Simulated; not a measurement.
## A hypothetical structure for Ni3RhC

This structure for Ni3RhC is made up. Its elements were placed in a known structure type with a cell scaled to their sizes. What cell does the guess relax to, and how far off was it?

Program: an electronic-structure code. Level of theory: DFT, PBEsol, plane-wave PAW, files of the set soft_1, scalar-relativistic, ferromagnetic start, cell and ions relaxed at zero pressure; PAW set soft_1, in the first sound run; inputs show where later runs differ. Results are calculated unless marked as measured.

### Step 1. Starting point

Symmetry: Pm-3m, No. 221, cubic system. The conventional cell has a = 3.508 Å, b = 3.508 Å, c = 3.508 Å, α = 90.00°, β = 90.00°, γ = 90.00°. Nearest to Rh lie 12 Ni at 2.48 Å. Ni has 2 C at 1.75 Å and 8 Ni at 2.48 Å and 4 Rh at 2.48 Å nearest. C has 6 Ni at 1.75 Å nearest. Farther neighbours are not listed.

### Step 2. Relaxing cell and atoms

The guessed cell has no reason to be at equilibrium. It is relaxed with the atoms, within the space group of the guess.

Contents of input.yaml:

```yaml
crystal:
  lattice:
    - [3.508, 0.0, 0.0]
    - [0.0, 3.508, 0.0]
    - [0.0, 0.0, 3.508]
  atoms:
    - { symbol: Rh, position: [0.5, 0.5, 0.5], spin: 0.6 }
    - { symbol: Ni, position: [0.0, 0.0, 0.5], spin: 1.0 }
    - { symbol: Ni, position: [0.0, 0.5, 0.0], spin: 1.0 }
    - { symbol: Ni, position: [0.5, 0.0, 0.0], spin: 1.0 }
    - { symbol: C, position: [0.0, 0.0, 0.0] }
magnetization:
  spin_polarized: true
kpoints:
  mp_grid: { grid: [8, 8, 8] }
scf:
  occupations: { method: fermi_dirac, width: 0.05 }
hamiltonian:
  xc: pbesol
  pseudopotentials: { kind: paw, paw: { folder: soft_1 }, xc_functional: pbe }
relax:
  f_tol: 0.015
  max_steps: 70
  cell: {}
output:
  forces: true
  stress: true
```

Started as:

```bash
> dft run input.yaml --threads 4 --pin off --max-ram 8192MiB --backend cpu --events-out ev --progress --plain --runs-dir out
```

Numbers of over 12 decimals in the logs are rounded to 6 here.

The log of the run:

```text
Engine: dft, x86_64-unknown-linux-gnu
Pseudopotentials: kind: paw
Pseudopotential: Rh, paw, valence charge 17, recommended cutoff 420 eV (normal), soft_1/Rh.paw
Pseudopotential: Ni, paw, valence charge 18, recommended cutoff 420 eV (normal), soft_1/Ni.paw
Pseudopotential: C, paw, valence charge 4, recommended cutoff 420 eV (normal), soft_1/C.paw
Functional definition: PBEsol
  exchange = pbesol_x
  correlation = pbesol_c
Crystal: 5 atoms, lattice volume = 43.170 Å³
Basis set: ecut = 420 eV, 847 PW (Γ), exchange–correlation on 48×48×48 points (8 copies of the dense FFT grid, shifted against one another)
Bands: 48, of which v1, the nominal top of the filled ones, is band 38 counted from 1 (37 counted from 0)
Symmetry: 48 space group operations
Space group: Pm-3m (ITA 221), of the structure as read, at distance tolerance 3.5e-5 Å
Magnetic group: BNS 221.92 (UNI 1594), of the structure as read, at distance tolerance 3.5e-5 Å
k-points: 35 of 512
Non-local potential: Rh, projectors of the file, l = 0: 3, l = 1: 2, l = 2: 2, l = 3: 1
Non-local potential: Ni, projectors of the file, l = 0: 3, l = 1: 2, l = 2: 3, l = 3: 1
Non-local potential: C, projectors of the file, l = 0: 2, l = 1: 2, l = 2: 1
PAW form: soft (Blöchl's): semilocal exchange-correlation on the pseudo side does not see the compensation charge
PAW frozen core: Rh, regenerated for the run's functional, and the local potential with it (the file was generated under x = pbe(κ = 0.804, μ = 0.219515), c = pbe(β = 0.066725))
PAW frozen core: Ni, regenerated for the run's functional, and the local potential with it (the file was generated under x = pbe(κ = 0.804, μ = 0.219515), c = pbe(β = 0.066725))
PAW frozen core: C, regenerated for the run's functional, and the local potential with it (the file was generated under x = pbe(κ = 0.804, μ = 0.219515), c = pbe(β = 0.066725))
PAW one-centre angular grid: Rh, 590 points (default); XC on 64 Gauss nodes
PAW one-centre angular grid: Ni, 590 points (default); XC on 64 Gauss nodes
PAW one-centre angular grid: C, 110 points (default); XC on 64 Gauss nodes
Initial density: superposition of atomic densities (chi_scale 0.1, normalization cell, long waves kept (reshape's long-wave potential 0.00 eV rms))
Starting moments: Σ|m| = 3.6 μB on 4 of 5 sites
Initial wavefunctions: pseudopotential atomic-orbital guess
Functional: x = pbesol(κ = 0.804, μ = 0.123457), c = pbesol(β = 0.046)
SCF iter   1: F=—  HF=-23995.782984 eV  |F-HF|=—  |Δ(HF+E_count)|=         —  Δρ=9.09e-2 (↑9.09e-2 ↓8.64e-2)  dr2=1.21e1  dr2_m=3.39e-2  M=3.039 μB ∫|m|=3.078 μB  β_m=0.30  ethr=3.10e-3  ⟨swp⟩=5.9  Hψ=11528  notcnv=0  defer=5
Mixer restart at iter 1: flushing history
preconditioner: auto → Kerker (q_TF=auto, 2.991 Å⁻¹)  [metal: Δε(μ)=0.041 eV  Ē_g=11.014 eV  σ=0.050 eV  W_gap=0.20  n_scr=18 (ndim 8)  ℏωp=37.1 eV  f_vac=0.000  D(μ)=4.96/eV (n_scr^D=80)]
spin=Collinear: Kerker preconditioning applied to the charge; magnetization (m = ρ↑ − ρ↓) channel mixes plain (no charge-response kernel on spin).
SCF iter   2: F=—  HF=-23992.969691 eV  |F-HF|=—  |Δ(HF+E_count)|=    2.81e0  Δρ=3.92e-2 (↑3.92e-2 ↓3.83e-2)  dr2=3.29e0  dr2_m=1.09e-1  M=2.766 μB ∫|m|=2.802 μB  β_m=0.36  ethr=3.10e-3  ⟨swp⟩=3.0  Hψ=5915  notcnv=0  defer=227
SCF iter   3: F=—  HF=-23994.852466 eV  |F-HF|=—  |Δ(HF+E_count)|=    1.88e0  Δρ=3.72e-2 (↑2.19e-2 ↓3.72e-2)  dr2=1.00e0  dr2_m=2.26e-1  M=2.457 μB ∫|m|=2.493 μB  β_m=0.59  ethr=3.10e-3  ⟨swp⟩=2.6  Hψ=4520  notcnv=0  defer=230
SCF iter   4: F=—  HF=-23996.956231 eV  |F-HF|=—  |Δ(HF+E_count)|=    2.10e0  Δρ=5.85e-2 (↑1.22e-2 ↓5.85e-2)  dr2=1.10e0  dr2_m=3.82e-1  M=1.773 μB ∫|m|=1.810 μB  β_m=0.15  ethr=1.34e-3  ⟨swp⟩=2.3  Hψ=4295  notcnv=0  defer=248
SCF iter   5: F=—  HF=-23997.249712 eV  |F-HF|=—  |Δ(HF+E_count)|=   2.93e-1  Δρ=2.91e-2 (↑2.91e-2 ↓1.60e-2)  dr2=1.06e-1  dr2_m=1.81e-1  M=1.549 μB ∫|m|=1.580 μB  β_m=0.59  ethr=1.34e-3  ⟨swp⟩=2.9  Hψ=5337  notcnv=0  defer=257
SCF iter   6: F=—  HF=-23997.540677 eV  |F-HF|=—  |Δ(HF+E_count)|=         —  Δρ=2.63e-2 (↑2.63e-2 ↓1.04e-2)  dr2=1.64e-1  dr2_m=1.06e-1  M=0.257 μB ∫|m|=0.268 μB  β_m=0.59  ethr=1.41e-4  ⟨swp⟩=3.0  Hψ=6032  notcnv=0  defer=263
Mixer restart at iter 6: flushing history
SCF iter   7: F=—  HF=-23997.545712 eV  |F-HF|=—  |Δ(HF+E_count)|=   5.03e-3  Δρ=1.51e-2 (↑6.89e-3 ↓1.51e-2)  dr2=1.97e-2  dr2_m=4.33e-2  M=0.162 μB ∫|m|=0.169 μB  β_m=0.68  ethr=1.41e-4  ⟨swp⟩=3.0  Hψ=6263  notcnv=0  defer=263
SCF iter   8: F=—  HF=-23997.543087 eV  |F-HF|=—  |Δ(HF+E_count)|=   2.62e-3  Δρ=1.36e-2 (↑1.36e-2 ↓4.48e-3)  dr2=7.70e-2  dr2_m=1.35e-2  M=0.099 μB ∫|m|=0.103 μB  β_m=0.67  ethr=2.63e-5  ⟨swp⟩=3.0  Hψ=6876  notcnv=0  defer=270
SCF iter   9: F=—  HF=-23997.524121 eV  |F-HF|=—  |Δ(HF+E_count)|=   1.90e-2  Δρ=3.40e-3 (↑1.70e-3 ↓3.40e-3)  dr2=6.61e-3  dr2_m=3.36e-4  M=0.021 μB ∫|m|=0.021 μB  β_m=0.83  ethr=2.63e-5  ⟨swp⟩=2.4  Hψ=6621  notcnv=0  defer=276
SCF iter  10: F=—  HF=-23997.526011 eV  |F-HF|=—  |Δ(HF+E_count)|=   1.89e-3  Δρ=2.06e-3 (↑1.14e-3 ↓2.06e-3)  dr2=2.94e-3  dr2_m=1.01e-4  M=0.011 μB ∫|m|=0.012 μB  β_m=0.84  ethr=8.82e-6  ⟨swp⟩=1.6  Hψ=3841  notcnv=0  defer=276
SCF iter  11: F=—  HF=-23997.525389 eV  |F-HF|=—  |Δ(HF+E_count)|=   6.22e-4  Δρ=3.57e-4 (↑7.99e-5 ↓3.57e-4)  dr2=7.29e-5  dr2_m=1.01e-5  M=0.003 μB ∫|m|=0.003 μB  β_m=0.89  ethr=3.92e-6  ⟨swp⟩=2.3  Hψ=4260  notcnv=0  defer=276
SCF iter  12: F=—  HF=-23997.525405 eV  |F-HF|=—  |Δ(HF+E_count)|=   1.59e-5  Δρ=5.23e-5 (↑5.23e-5 ↓1.56e-5)  dr2=8.99e-7  dr2_m=2.94e-7  M=0.000 μB ∫|m|=0.000 μB  β_m=0.94  ethr=9.71e-8  ⟨swp⟩=1.8  Hψ=4122  notcnv=0  defer=276
SCF iter  13: F=—  HF=-23997.525405 eV  |F-HF|=—  |Δ(HF+E_count)|=   3.81e-7  Δρ=1.18e-5 (↑1.18e-5 ↓7.31e-6)  dr2=1.37e-7  dr2_m=5.60e-9  M=0.000 μB ∫|m|=0.000 μB  β_m=0.97  ethr=1.20e-9  ⟨swp⟩=2.0  Hψ=5702  notcnv=0  defer=276
SCF iter  14: F=—  HF=-23997.525405 eV  |F-HF|=—  |Δ(HF+E_count)|=   3.91e-8  Δρ=4.90e-6 (↑4.90e-6 ↓3.70e-6)  dr2=3.42e-8  dr2_m=2.35e-10  M=0.000 μB ∫|m|=0.000 μB  β_m=0.99  ethr=1.82e-10  ⟨swp⟩=1.9  Hψ=4100  notcnv=0  defer=276
SCF iter  15: F=—  HF=-23997.525405 eV  |F-HF|=—  |Δ(HF+E_count)|=   1.82e-9  Δρ=1.12e-6 (↑1.12e-6 ↓7.75e-7)  dr2=1.22e-9  dr2_m=7.95e-11  M=0.000 μB ∫|m|=0.000 μB  β_m=0.97  ethr=4.56e-11  ⟨swp⟩=2.0  Hψ=4353  notcnv=0  defer=276
SCF iter  16: F=-23997.525405 eV  HF=-23997.525405 eV  |F-HF|=9.00e-9  |Δ(HF+E_count)|=   1.06e-9  Δρ=2.15e-6 (↑2.05e-6 ↓2.15e-6)  dr2=9.71e-9  dr2_m=1.29e-12  M=0.000 μB ∫|m|=0.000 μB  ethr=1.62e-12  ⟨swp⟩=1.7  Hψ=9071  notcnv=0
[...]
relax step   3: F+E_penalty+E_count = -23999.20261511 eV  Δ(F+E_penalty+E_count) = -3.843e-1 eV  max|allowed force component| = 5.680e-29 eV/Å  Δτ_max = 0.0000 Å  P = +6.643 GPa  Ω = 50.724 Å³  energy of the carried Pulay correction = -1.037e-2 eV  (14 SCF iters, dr2 threshold 5.00e-7 eV, accepted)
[...]
relax step   4: F+E_penalty+E_count = -23999.22516005 eV  Δ(F+E_penalty+E_count) = -2.254e-2 eV  max|allowed force component| = 8.835e-29 eV/Å  Δτ_max = 0.0000 Å  P = -0.572 GPa  Ω = 52.032 Å³  energy of the carried Pulay correction = -1.200e-2 eV  (11 SCF iters, dr2 threshold 5.00e-7 eV, accepted)
[...]
relax step   5: F+E_penalty+E_count = -23999.22549062 eV  Δ(F+E_penalty+E_count) = -3.306e-4 eV  max|allowed force component| = 2.119e-29 eV/Å  Δτ_max = 0.0000 Å  P = -0.002 GPa  Ω = 51.922 Å³  energy of the carried Pulay correction = -1.187e-2 eV  (11 SCF iters, dr2 threshold 5.00e-7 eV, accepted)
[...]
relax step   6: F+E_penalty+E_count = -23999.25556434 eV  Δ(F+E_penalty+E_count) = -3.007e-2 eV  max|allowed force component| = 1.320e-29 eV/Å  Δτ_max = 0.0000 Å  P = +1.080 GPa  Ω = 51.922 Å³  stress off target by 1.08e0 GPa  SCF on the basis re-selected at this cell (its energy is not comparable with the rows above)  (14 SCF iters)
[...]
relax step   7: F+E_penalty+E_count = -23999.25612084 eV  Δ(F+E_penalty+E_count) = -5.565e-4 eV  max|allowed force component| = 1.996e-29 eV/Å  Δτ_max = 0.0000 Å  P = +0.074 GPa  Ω = 52.129 Å³  energy of the carried Pulay correction = -1.869e-4 eV  (12 SCF iters, dr2 threshold 5.00e-7 eV, accepted)
[...]
relax step   8: F+E_penalty+E_count = -23999.25611062 eV  Δ(F+E_penalty+E_count) = +1.023e-5 eV  max|allowed force component| = 1.446e-29 eV/Å  Δτ_max = 0.0000 Å  P = +0.002 GPa  Ω = 52.144 Å³  energy of the carried Pulay correction = -2.006e-4 eV  (11 SCF iters, dr2 threshold 1.35e-8 eV, accepted)
iter 1 solved again at ethr=2.42e-8 eV; its pass at ethr=3.10e-3 eV (dr2=1.82e-5 eV) is discarded
SCF iter   1: F=—  HF=-23999.256268 eV  |F-HF|=—  |Δ(HF+E_count)|=         —  Δρ=5.17e-6 (↑5.01e-6 ↓5.17e-6)  dr2=3.20e-8  dr2_m=6.05e-11  M=0.000 μB ∫|m|=0.000 μB  β_m=0.65  ethr=2.42e-8  ⟨swp⟩=3.6  Hψ=21458  notcnv=0
preconditioner: auto → none  [metal: Δε(μ)=0.007 eV  Ē_g=9.607 eV  σ=0.050 eV  W_gap=0.03  n_scr=6 (ndim 8)  ℏωp=33.7 eV  f_vac=0.000  D(μ)=7.98/eV (n_scr^D=122)]
SCF iter   2: F=—  HF=-23999.256286 eV  |F-HF|=—  |Δ(HF+E_count)|=   1.81e-5  Δρ=3.97e-6 (↑3.94e-6 ↓3.97e-6)  dr2=4.68e-8  dr2_m=4.06e-11  M=0.000 μB ∫|m|=0.000 μB  β_m=0.36  ethr=4.27e-11  ⟨swp⟩=2.2  Hψ=6132  notcnv=0
SCF iter   3: F=—  HF=-23999.256286 eV  |F-HF|=—  |Δ(HF+E_count)|=   3.57e-9  Δρ=1.77e-6 (↑1.63e-6 ↓1.77e-6)  dr2=1.38e-9  dr2_m=2.26e-11  M=0.000 μB ∫|m|=0.000 μB  β_m=0.46  ethr=4.27e-11  ⟨swp⟩=2.0  Hψ=5084  notcnv=0
SCF iter   4: F=—  HF=-23999.256286 eV  |F-HF|=—  |Δ(HF+E_count)|=   3.65e-9  Δρ=7.05e-7 (↑6.16e-7 ↓7.05e-7)  dr2=8.55e-10  dr2_m=2.64e-11  M=0.000 μB ∫|m|=0.000 μB  β_m=0.45  ethr=1.83e-12  ⟨swp⟩=2.0  Hψ=4857  notcnv=0
SCF iter   5: F=—  HF=-23999.256286 eV  |F-HF|=—  |Δ(HF+E_count)|=   1.54e-9  Δρ=4.78e-7 (↑4.78e-7 ↓3.26e-7)  dr2=2.94e-10  dr2_m=3.53e-11  M=0.000 μB ∫|m|=0.000 μB  β_m=0.72  ethr=1.14e-12  ⟨swp⟩=2.0  Hψ=4517  notcnv=0
SCF iter   6: F=—  HF=-23999.256286 eV  |F-HF|=—  |Δ(HF+E_count)|=   1.20e-9  Δρ=5.30e-7 (↑2.67e-7 ↓5.30e-7)  dr2=2.54e-10  dr2_m=1.33e-11  M=0.000 μB ∫|m|=0.000 μB  β_m=0.65  ethr=1.00e-12  ⟨swp⟩=2.0  Hψ=4719  notcnv=0
SCF iter   7: F=—  HF=-23999.256286 eV  |F-HF|=—  |Δ(HF+E_count)|=  4.29e-10  Δρ=2.60e-7 (↑2.60e-7 ↓1.98e-7)  dr2=5.97e-11  dr2_m=6.22e-13  M=0.000 μB ∫|m|=0.000 μB  β_m=0.62  ethr=1.00e-12  ⟨swp⟩=2.0  Hψ=5106  notcnv=0
SCF iter   8: F=—  HF=-23999.256286 eV  |F-HF|=—  |Δ(HF+E_count)|=  7.28e-12  Δρ=8.45e-8 (↑8.45e-8 ↓2.89e-8)  dr2=3.40e-12  dr2_m=7.19e-13  M=0.000 μB ∫|m|=0.000 μB  β_m=0.76  ethr=1.00e-12  ⟨swp⟩=1.0  Hψ=3360  notcnv=0
SCF iter   9: F=-23999.256286 eV  HF=-23999.256286 eV  |F-HF|=0.00e0  |Δ(HF+E_count)|=    0.00e0  Δρ=2.85e-8 (↑2.28e-8 ↓2.85e-8)  dr2=2.01e-12  dr2_m=1.70e-14  M=0.000 μB ∫|m|=0.000 μB  ethr=1.00e-12  ⟨swp⟩=2.8  Hψ=9973  notcnv=0
the starting moments were not kept: the SCF closed with an absolute magnetisation of 1.1e-6 μB, where they sum to 3.6 μB in size (4 sites). That is at most 0.1 of that sum. Measured as dr2_m measures the in/out step, that magnetisation stands 7.9e-13 eV from none, at or under the dr2_threshold of 5.0e-11 eV: it is no larger than a step whose dr2_m would equal this threshold.
SCF 9 converged in 9 iterations: F = -23999.256286 eV  dr2 = 2.01e-12
relax step   9: F+E_penalty+E_count = -23999.25628606 eV  Δ(F+E_penalty+E_count) = -1.754e-4 eV  max|allowed force component| = 1.467e-29 eV/Å  Δτ_max = 0.0000 Å  P = -0.003 GPa  Ω = 52.144 Å³  stress off target by 2.75e-3 GPa  SCF on the basis re-selected at this cell (its energy is not comparable with the rows above)  (9 SCF iters)
basis re-selected at this cell: Δ(F+E_penalty+E_count) = -1.754e-4 eV, ΔP = -0.005 GPa vs the last step (what re-selecting the basis moved, of the pressure what is left beyond the Pulay correction that the steps carried, after the strain that the cell walked since its last selection, with what the two solves' SCF thresholds leave and, on support functions, any second-order correction that the steps lacked; it is no m [...]
SCF converged after 9 iterations
Magnetization: 0.0000 μB (37.5000 up, 37.5000 down)
Absolute magnetization: 0.0000 μB (∫|ρ↑−ρ↓|, with the PAW one-centre terms)
Spin contamination: 0.0000 ħ² per cell (⟨S²⟩ above its minimum at these occupations)
Per-site moments (μB) at R_I (Å): [(1.5954973445778235e-7, 1.089710), (2.8296938343137984e-7, 0.770542), (2.829693835864573e-7, 0.770542), (2.82969383441361e-7, 0.770542), (3.514611040994885e-8, 0.770542)]
Free energy (F): -23999.256286 eV
Harris-Foulkes:  -23999.256286 eV  (|F-HF|=0.00e0)
Internal energy: -23999.193517 eV  (E = F + TS)
E sigma→0 (E₀):  -23999.224902 eV
Entropy (-TS):   -0.062769 eV (-12.554 meV/atom)
Fermi energy:    18.309233 eV
--- Per-component energies (eV) ---
  E_band       = -957.048804
  E_kinetic    = 1644.826126
  E_local      = -10296.893297  (includes V_loc(G=0)·N_el)
  E_nonlocal   = -20.357153
  E_hartree    = 5272.195343
  E_xc         = -584.692979
  E_vxc        = -747.732777  (∫ρ·V_xc dr)
  E_paw        = -8499.047550  (= ΣΔE_a)
  E_vpaw       = -2081.283967  (= ΣTr[D̂ρ^β])
  E_aug_tail   = 0.001620  (compensation charges beyond the density's cutoff)
  E_ewald      = -11516.114795
  E_core_change = 0.889169  (= ΣΔE_core)
  E_smearing   = -0.062769  (= −TS)
  E_closure    = -0.000000  (closes the sum)
  Σ components = -23999.256286   (vs F -23999.256286, Δ=0.00e0)
--- Forces (eV/Å), atoms counted from 1 ---
  atom   1  Rh    -0.00000000    -0.00000000     0.00000000
  atom   2  Ni    -0.00000000    -0.00000000    -0.00000000
  atom   3  Ni     0.00000000     0.00000000    -0.00000000
  atom   4  Ni    -0.00000000     0.00000000    -0.00000000
  atom   5  C      0.00000000     0.00000000     0.00000000
  max |Σ_I F_I| component: 1.26e-29 eV/Å
--- Stress (GPa, compression-positive) ---
       -0.002747      -0.000000       0.000000
       -0.000000      -0.002747       0.000000
        0.000000       0.000000      -0.002747
  P = ⅓ Tr σ = -0.0027 GPa (-0.027 kbar)
--- Relaxed structure (7 steps of the walk, 7 accepted, 2 SCFs on fresh bases) ---
  F+E_penalty+E_count = -23999.25628606 eV   max|allowed force component| = 1.467e-29 eV/Å   (the final SCF, on the basis selected at the relaxed cell)
  cell:  # Å, volume = 52.1443 Å³
    - [3.735959, 0, 0]
    - [0, 3.735959, 0]
    - [0, 0, 3.735959]
  atoms:
    - { symbol: Rh, position: [0.5, 0.5, 0.5] }
    - { symbol: Ni, position: [0, 0, 0.5] }
    - { symbol: Ni, position: [0, 0.5, 0] }
    - { symbol: Ni, position: [0.5, 0, 0] }
    - { symbol: C, position: [0, 0, 0] }
```

The job ended after 23 s (4 threads of Intel Xeon Platinum 8488C (Sapphire Rapids), shared host; peak memory 0.54 GiB).

Step by step:

```csv
step,energy less that of the first step (eV),largest force component (eV/Å),pressure (GPa),volume (Å³)
1,0.0000,0.0000,73.84,43.17
2,-1.2929,0.0000,30.85,47.27
3,-1.6772,0.0000,6.64,50.72
4,-1.6998,0.0000,-0.57,52.03
5,-1.7001,0.0000,0.00,51.92
6*,-1.7302,0.0000,1.08,51.92
7,-1.7307,0.0000,0.07,52.13
8,-1.7307,0.0000,0.00,52.14
9*,-1.7309,0.0000,0.00,52.14
```

Relaxation steps marked * repeat the geometry before them on a plane-wave basis chosen anew for their cell, so energy and pressure can jump there.

Forces are held to the 48 operations that the run works with; a distortion that breaks them can't arise in this run.

```
conventional cell, symmetrised  before  after   change
                         a (Å)   3.508  3.736   +6.5 %
                         b (Å)   3.508  3.736   +6.5 %
                         c (Å)   3.508  3.736   +6.5 %
              volume (Å³/atom)    8.63  10.43  +20.8 %
```

The relaxed structure:

```xyz
5
Lattice="3.7360 0.0000 0.0000 0.0000 3.7360 0.0000 0.0000 0.0000 3.7360" Properties=species:S:1:pos:R:3 pbc="T T T"
Rh    1.8680    1.8680    1.8680
Ni    0.0000    0.0000    1.8680
Ni    0.0000    1.8680    0.0000
Ni    1.8680    0.0000    0.0000
C     0.0000    0.0000    0.0000
```

Numbers from this step:

| Property | Result |
| --- | --- |
| free energy | -23999.2563 eV |
| energy at zero smearing | -23999.2249 eV |
| smearing term TS | 0.06277 eV |
| Fermi energy | 18.31 eV |
| electrons | 75 |
| symmetry operations | 48 |
| pressure | -0.002747 GPa |

Shortest distances by pair of elements, guess and relaxed (not always the same contact):

```csv
pair,guess (Å),relaxed (Å)
C–Ni,1.754,1.868
Ni–Rh,2.481,2.642
Ni–Ni,2.481,2.642
C–Rh,3.038,3.235
Rh–Rh,3.508,3.736
```

The relaxation ends with a pressure of 0.00 GPa. The starting moments have collapsed: the run ends non-magnetic.

(Part 1 of 2 ends here.)

[Logs are printed without paths, hosts, clocks, repeated set-up lines and the standing remarks that a program may print on its own settings, such as how far it seeks lower states.]

[Hosts, paths, dates, database ids (printed as entryN), source tags and the programs' standing remarks are cut or masked in the printed files.]
